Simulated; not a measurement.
## One crystal, many levels of theory: SiGeH2 (chair-type functionalised monolayer)

Which level of theory is worth its cost for the gap of SiGeH2 (chair-type functionalised monolayer)?

Main program and level: unnamed code; density functionals, hybrids and G0W0, plane waves, PAW.

## Step 1: Set-up

The cell holds 4 atoms: 1 Si, 1 Ge and 2 H. Cell: a = 3.973 Å, b = 3.973 Å, c = 30.700 Å, α = 90.0°, β = 90.0°, γ = 120.0°. Vacuum lies along c.

The structure was relaxed with PBE. The runs that relaxed it are not among those shown. The Coulomb interaction is cut off across the vacuum.

## Step 2: PBE on the 6×6×1 mesh

Levels along a band path, at the cheap level, show where the edges lie and whether the meshes to come will hold them.

This step: DFT, PBE, plane waves, PAW; PAW set soft_1.

input.yaml reads:

```yaml
crystal:
  lattice:
    - [3.9728191049, 0.0, 0.0]
    - [-1.9864095525, 3.4405622695, 0.0]
    - [0.0, 0.0, 30.7]
  atoms:
    - { symbol: Si, position: [0.3333333333, 0.6666666667, 0.5125844937] }
    - { symbol: Ge, position: [0.6666666667, 0.3333333333, 0.4890252892] }
    - { symbol: H, position: [0.3333333333, 0.6666666667, 0.5614593608] }
    - { symbol: H, position: [0.6666666667, 0.3333333333, 0.4385406392] }
  periodic: [true, true, false]
kpoints:
  mp_grid: { grid: [6, 6, 1] }
  band_path:
    path:
      - [0, 0, 0]
      - [0.5, 0, 0]
      - [0.3333333333333, 0.3333333333333, 0]
      - [0, 0, 0]
    npoints: 10
hamiltonian:
  xc: pbe
  pseudopotentials: { kind: paw, paw: { folder: soft_1 } }
scf:
  occupations: { method: fermi_dirac, width: 0.02 }
  n_extra_bands: 5
output:
  eigenvalues: true
  write_density: true
  write_potential: true
  elf: true
  volumetric_format: npy
```

On the command line:

```
$ dft run input.yaml --threads 4 --pin off --max-ram 17510MiB --backend cpu --events-out ev --progress --plain --runs-dir out
```

Numbers of over 12 decimals in the logs are rounded to 6 here.

The program printed:

```text
scf.n_extra_bands = 5 over 10 filled bands (N_el = 20.0): the run solves 15 bands
Engine: dft, x86_64-unknown-linux-gnu
Pseudopotentials: kind: paw
Pseudopotential: Si, paw, valence charge 4, recommended cutoff 420 eV (normal), soft_1/Si.paw
Pseudopotential: Ge, paw, valence charge 14, recommended cutoff 420 eV (normal), soft_1/Ge.paw
Pseudopotential: H, paw, valence charge 1, recommended cutoff 420 eV (normal), soft_1/H.paw
Functional definition: PBE
  parameter kappa = 0.804
  parameter beta = 0.066725
  exchange = pbe_x(kappa = kappa, mu = beta*pi^2/3)
  correlation = pbe_c(beta = beta)
Crystal: 4 atoms, lattice volume = 419.630 Å³
Basis set: ecut = 420 eV, 8251 PW (Γ)
Bands: 15, of which v1, the nominal top of the filled ones, is band 10 counted from 1 (9 counted from 0)
Symmetry: 6 space group operations
Space group: P3m1 (ITA 156), of the structure as read, at distance tolerance 7.5e-5 Å
k-points: 7 of 36 (time reversal used)
Non-local potential: Si, projectors of the file, l = 0: 2, l = 1: 2, l = 2: 1
Non-local potential: Ge, projectors of the file, l = 0: 2, l = 1: 2, l = 2: 3, l = 3: 1
Non-local potential: H, projectors of the file, l = 0: 2, l = 1: 1
PAW form: soft (Blöchl's): semilocal exchange-correlation on the pseudo side does not see the compensation charge
PAW one-centre angular grid: Si, 110 points (default); XC on 64 Gauss nodes
PAW one-centre angular grid: Ge, 590 points (default); XC on 64 Gauss nodes
PAW one-centre angular grid: H, 110 points (default); XC on 64 Gauss nodes
Initial density: superposition of atomic densities (neutral atoms: chi_scale 0, normalization atom)
Initial wavefunctions: pseudopotential atomic-orbital guess
Functional: x = pbe(κ = 0.804, μ = 0.219515), c = pbe(β = 0.066725)
SCF iter   1: F=—  HF=-4962.890571 eV  |F-HF|=—  |Δ(HF+E_count)|=         —  Δρ=2.40e-2  dr2=2.11e0  ethr=3.10e-3  ⟨swp⟩=11.6  Hψ=966  notcnv=0
preconditioner: auto → none  [insulator: Δε(μ)=1.937 eV  Ē_g=9.938 eV  σ=0.020 eV  W_gap=1.00  n_scr=16 (ndim 8)  ℏωp=5.7 eV  f_vac=0.780  D(μ)=0.00/eV (n_scr^D=0)  ε∞_Penn≈1.3]
SCF iter   2: F=—  HF=-4962.317121 eV  |F-HF|=—  |Δ(HF+E_count)|=   5.73e-1  Δρ=9.29e-3  dr2=3.07e-1  ethr=3.10e-3  ⟨swp⟩=3.1  Hψ=238  notcnv=0  defer=7
SCF iter   3: F=—  HF=-4962.257807 eV  |F-HF|=—  |Δ(HF+E_count)|=   5.93e-2  Δρ=1.87e-3  dr2=7.98e-2  ethr=1.53e-3  ⟨swp⟩=3.6  Hψ=212  notcnv=0  defer=7
SCF iter   4: F=—  HF=-4962.244722 eV  |F-HF|=—  |Δ(HF+E_count)|=   1.31e-2  Δρ=1.08e-3  dr2=1.44e-2  ethr=3.99e-4  ⟨swp⟩=4.0  Hψ=215  notcnv=0  defer=7
SCF iter   5: F=—  HF=-4962.242258 eV  |F-HF|=—  |Δ(HF+E_count)|=   2.46e-3  Δρ=4.45e-4  dr2=6.34e-4  ethr=7.18e-5  ⟨swp⟩=3.4  Hψ=195  notcnv=0  defer=7
SCF iter   6: F=—  HF=-4962.242288 eV  |F-HF|=—  |Δ(HF+E_count)|=   3.04e-5  Δρ=7.92e-5  dr2=1.44e-5  ethr=3.17e-6  ⟨swp⟩=3.1  Hψ=203  notcnv=0  defer=7
SCF iter   7: F=—  HF=-4962.242318 eV  |F-HF|=—  |Δ(HF+E_count)|=   2.97e-5  Δρ=2.20e-5  dr2=1.32e-6  ethr=7.22e-8  ⟨swp⟩=2.0  Hψ=172  notcnv=0  defer=7
SCF iter   8: F=-4962.242318 eV  HF=-4962.242318 eV  |F-HF|=1.31e-8  |Δ(HF+E_count)|=   4.69e-7  Δρ=4.27e-6  dr2=8.11e-8  ethr=5.00e-10  ⟨swp⟩=14.3  Hψ=705  notcnv=0
SCF 1 converged in 8 iterations: F = -4962.242318 eV  dr2 = 8.11e-8
[...]
NSCF: frozen V_eff on 31 k-points
WARN: The output density's exchange-correlation potential varies sharply where the density is thin. Do not read a vacuum level from v_tot or v_xc, or from such a field of the output density. On a cell that repeats whose density bears no net charge and no dipole along the vacuum's axis use v_es (v_loc + v_h of the components); under efield.dipole_correction with no amplitude use v_es + v_field, which holds any externa [...]
SCF converged after 8 iterations
Free energy (F): -4962.242318 eV
Harris-Foulkes:  -4962.242318 eV  (|F-HF|=1.31e-8)
Internal energy: -4962.242318 eV  (E = F + TS)
E sigma→0 (E₀):  -4962.242318 eV
Fermi energy:    -4.147831 eV
--- Per-component energies (eV) ---
  E_band       = -383.623453
  E_kinetic    = 158.703880
  E_local      = -20404.773512  (includes V_loc(G=0)·N_el)
  E_nonlocal   = 242.688756
  E_hartree    = 10025.386793
  E_xc         = -144.628222
  E_vxc        = -134.091266  (∫ρ·V_xc dr)
  E_paw        = -2527.399488  (= ΣΔE_a)
  E_vpaw       = -296.933706  (= ΣTr[D̂ρ^β])
  E_aug_tail   = -0.001864  (compensation charges beyond the density's cutoff)
  E_ewald      = 7687.781339
  E_smearing   = -0.000000  (= −TS)
  E_closure    = 0.000000  (closes the sum)
  Σ components = -4962.242318   (vs F -4962.242318, Δ=0.00e0)
--- Band table (eV; the first three rows and the last of 7) ---
  k-point 0: bands = [... 6 lower, -10.9944, -7.5102, -5.0521, -5.0521, -3.2574, -1.0955 (-1.0955°), -1.0178, -1.0178, ... 1 higher]
  k-point 1: bands = [... 6 lower, -10.9860, -7.5323, -6.8911, -5.5568, -2.3327, -0.9056 (-0.9055°), -0.6387 (-0.6387°), -0.0532, ... 1 higher]
  k-point 2: bands = [... 6 lower, -11.4157, -8.4338, -7.6215, -6.2499, -2.7956, -0.7461, -0.3492 (-0.3491°), 0.7241, ... 1 higher]
  k-point 6: bands = [... 6 lower, -12.5898, -8.3111, -8.0960, -7.9758, -0.8190, -0.4711, -0.1949, 1.6854, ... 1 higher]
  ° read free of the cell's end (the report's vacuum.weakly_bound_levels)
```

Run time: 1.5 s. Hardware: 4 threads of AMD EPYC 9R45, shared host; peak memory 0.61 GiB.

This step gave:

```
filled bands                    : 10
gap                             : 1.795 eV
valence top at                  : Γ
conduction bottom at            : Γ
least direct gap                : 1.795 eV
cell height                     : 30.7 Å
thickness between outer atoms   : 3.774 Å
ionisation potential (top face) : 5.035 eV
electron affinity (top face)    : 3.240 eV
```

The gap is direct, at Γ.

## Step 3: PBE+SOC on the 6×6×1 mesh

Spin-orbit coupling can split or shift the edges; a non-collinear run measures by how much.

This step: DFT, PBE with spin-orbit coupling, plane waves, PAW; PAW set soft_1.

input.yaml, the sections that differ from step 2:

```yaml
hamiltonian:
  xc: pbe
  pseudopotentials: { kind: paw_fr, paw: { folder: soft_1 } }
scf:
  occupations: { method: fixed }
  n_extra_bands: 10
magnetization:
  noncollinear: true
  spin_orbit: true
output:
  eigenvalues: true
# crystal, kpoints: as in step 2
```

The program printed:

```text
[...]
non-collinear run that drives no moment, with spin-orbit: no starting moment large enough to seed its density (crystal.atoms[].spin), no starting occupations that ask for one, no magnetisation constraint and no magnetic field, so the semilocal B_xc is pinned to zero
Crystal: 4 atoms, lattice volume = 419.630 Å³
Basis set: ecut = 420 eV, 8251 PW (Γ)
Bands: 30, of which v1, the nominal top of the filled ones, is band 20 counted from 1 (19 counted from 0)
Symmetry: 6 space group operations + 6 with time reversal
[...]
k-points: 7 of 36 (time reversal used)
Projection manifold: j_resolved (fully-relativistic pseudo-atomic orbitals)
[...]
site 0: m = (+0.0000, +0.0000, +0.0000) μB, |m| = 0.0000 μB  (R = 0.62 Å)
  site 1: m = (+0.0000, +0.0000, +0.0000) μB, |m| = 0.0000 μB  (R = 0.64 Å)
  site 2: m = (+0.0000, +0.0000, +0.0000) μB, |m| = 0.0000 μB  (R = 0.62 Å)
  site 3: m = (+0.0000, +0.0000, +0.0000) μB, |m| = 0.0000 μB  (R = 0.64 Å)
Free energy (F): -4962.343537 eV
[...]
Internal energy: -4962.343537 eV  (E = F + TS)
E sigma→0 (E₀):  -4962.343537 eV
Fermi energy:    -4.997012 eV
[...]
--- Band table (eV; the first three rows and the last of 7) ---
  k-point 0: bands = [... 16 lower, -5.1093, -5.1093, -4.9970, -4.9970, -3.2570, -3.2570, -1.1037 (-1.1037°), -1.1037 (-1.1037°), ... 6 higher]
  k-point 1: bands = [... 16 lower, -6.9103, -6.8737, -5.5575, -5.5555, -2.3377, -2.3283, -0.9172 (-0.9171°), -0.8955 (-0.8955°), ... 6 higher]
  k-point 2: bands = [... 16 lower, -7.6288, -7.6161, -6.2502, -6.2495, -2.7969, -2.7938, -0.7486, -0.7439, ... 6 higher]
  k-point 6: bands = [... 16 lower, -8.1139, -8.0838, -7.9732, -7.9679, -0.8293, -0.8089, -0.4725, -0.4694, ... 6 higher]
  ° read free of the cell's end (the report's vacuum.weakly_bound_levels)
[key lines of the parts left out:]
SCF converged after 8 iterations
Magnetization: |M| = 0.0000 μB,  M = (+0.0000, +0.0000, +0.0000) μB
```

The job ended after 7.2 s (4 threads; peak memory 1.3 GiB; 27 s of CPU time).

Numbers from this step:

```yaml
filled_bands: 20
gap: 1.740 eV
valence_top_at: Γ
conduction_bottom_at: Γ
least_direct_gap: 1.740 eV
cell_height: 30.7 Å
thickness_between_outer_atoms: 3.774 Å
ionisation_potential_top_face: 4.980 eV
electron_affinity_top_face: 3.240 eV
```

The gap stands −0.05 eV against PBE.

## Step 4: HSE06 on the 3×3×1 mesh

HSE06 mixes in a quarter of exact exchange at short range. Exchange couples all pairs of k points, which makes a full band path dear, so levels are read on the mesh and at chosen points.

This step: DFT, HSE06, plane waves, PAW; PAW set soft_1.

input.yaml, the sections that differ from step 3:

```yaml
kpoints:
  mp_grid: { grid: [3, 3, 1] }
  band_path:
    path: [[0.0, 0.0, 0.0], [0.5, 0.0, 0.0], [0.3333333333, 0.3333333333, 0.0]]
    npoints: 1
hamiltonian:
  xc: hse06
  pseudopotentials: { kind: paw, paw: { folder: soft_1 } }
scf:
  occupations: { method: fixed }
  n_extra_bands: 5
  convergence: { dr2_threshold: 1.0e-10 }
# crystal, output: as in step 3
# magnetization: removed
```

The program printed:

```text
[...]
davidson cushion auto → on  (no smearing: the cushion is to keep the highest requested band from converging to the state above it; pin scf.eigensolver.cushion to override)
Crystal: 4 atoms, lattice volume = 419.630 Å³
Basis set: ecut = 420 eV, 8251 PW (Γ)
Bands: 15, of which v1, the nominal top of the filled ones, is band 10 counted from 1 (9 counted from 0)
Symmetry: 6 space group operations
[...]
k-points: 3 of 9 (time reversal used)
[...]
Internal energy: -4963.393992 eV  (E = F + TS)
E sigma→0 (E₀):  -4963.393992 eV
Fermi energy:    -5.474808 eV
[...]
--- Band table (eV) ---
  k-point 0: bands = [... 6 lower, -12.0295, -8.2346, -5.4748, -5.4748, -2.7955, -0.7960, -0.5174, -0.5174, ... 1 higher]
  k-point 1: bands = [... 6 lower, -12.4608, -9.1488, -8.3515, -6.7593, -2.4017, -0.3538, 0.1331, 0.9115, ... 1 higher]
  k-point 2: bands = [... 6 lower, -13.7923, -8.9416, -8.8644, -8.7121, -0.4276, 0.0407, 0.2812, 2.4058, ... 1 higher]
  the weakly bound empty levels are not read free of the cell's end (exact_exchange)
[key lines of the parts left out:]
Free energy (F): -4963.393992 eV
```

It took 7.1 s on 4 threads; peak memory 1 GiB; 23 s of CPU time.

This step gave:

```
gap                             : 2.679 eV
valence top at                  : Γ
conduction bottom at            : Γ
least direct gap                : 2.679 eV
ionisation potential (top face) : 5.453 eV
electron affinity (top face)    : 2.774 eV
```

The gap stands +0.88 eV against PBE.

## Step 5: PBE0 on the 3×3×1 mesh

PBE0 keeps its quarter of exact exchange at all distances, which suits crystals with ε∞ near 4 best.

This step: DFT, PBE0, plane waves, PAW; PAW set soft_1.

input.yaml: that of step 4 with these lines changed.

```diff
@@ -17,3 +17,3 @@
 hamiltonian:
-  xc: hse06
+  xc: pbe0
   pseudopotentials: { kind: paw, paw: { folder: soft_1 } }
@@ -22,3 +22,2 @@
   n_extra_bands: 5
-  convergence: { dr2_threshold: 1.0e-10 }
 output:
```

The program printed:

```text
[...]
Crystal: 4 atoms, lattice volume = 419.630 Å³
Basis set: ecut = 420 eV, 8251 PW (Γ)
Bands: 15, of which v1, the nominal top of the filled ones, is band 10 counted from 1 (9 counted from 0)
Symmetry: 6 space group operations
[...]
k-points: 3 of 9 (time reversal used)
[...]
Internal energy: -4963.587717 eV  (E = F + TS)
E sigma→0 (E₀):  -4963.587717 eV
Fermi energy:    -5.843764 eV
[...]
--- Band table (eV) ---
  k-point 0: bands = [... 6 lower, -12.4558, -8.6263, -5.8438, -5.8438, -2.4406, -0.5154, -0.1488, -0.1488, ... 1 higher]
  k-point 1: bands = [... 6 lower, -12.8843, -9.5505, -8.7438, -7.1396, -2.0472, -0.0007, 0.4895, 1.1612, ... 1 higher]
  k-point 2: bands = [... 6 lower, -14.2227, -9.3355, -9.2641, -9.1085, -0.0647, 0.4104, 0.6524, 2.7597, ... 1 higher]
  the weakly bound empty levels are not read free of the cell's end (exact_exchange)
[key lines of the parts left out:]
Free energy (F): -4963.587717 eV
```

It took 7 s on 4 threads; peak memory 1 GiB; 23 s of CPU time.

This step gave:

* gap: 3.403 eV
* valence top at: Γ
* conduction bottom at: Γ
* least direct gap: 3.403 eV
* ionisation potential (top face): 5.822 eV
* electron affinity (top face): 2.419 eV

The gap stands +1.61 eV against PBE.

[end of part 1 of 2]

[Paths, hosts, dates, memory and timing lines, banners, echoed tables and standing remarks are left out of the program output.]

[Logs are printed without paths, hosts, clocks, repeated set-up lines and the standing remarks that a program may print on its own settings, such as how far it seeks lower states.]

[Runs of the session that timed out or met a known fault of the program may be left out.]

[Cells called generated may have been cut or substituted from an entry of the Crystallography Open Database or the Materials Project.]

[Hosts, paths, dates, database ids (printed as entryN), source tags and the programs' standing remarks are cut or masked in the printed files.]
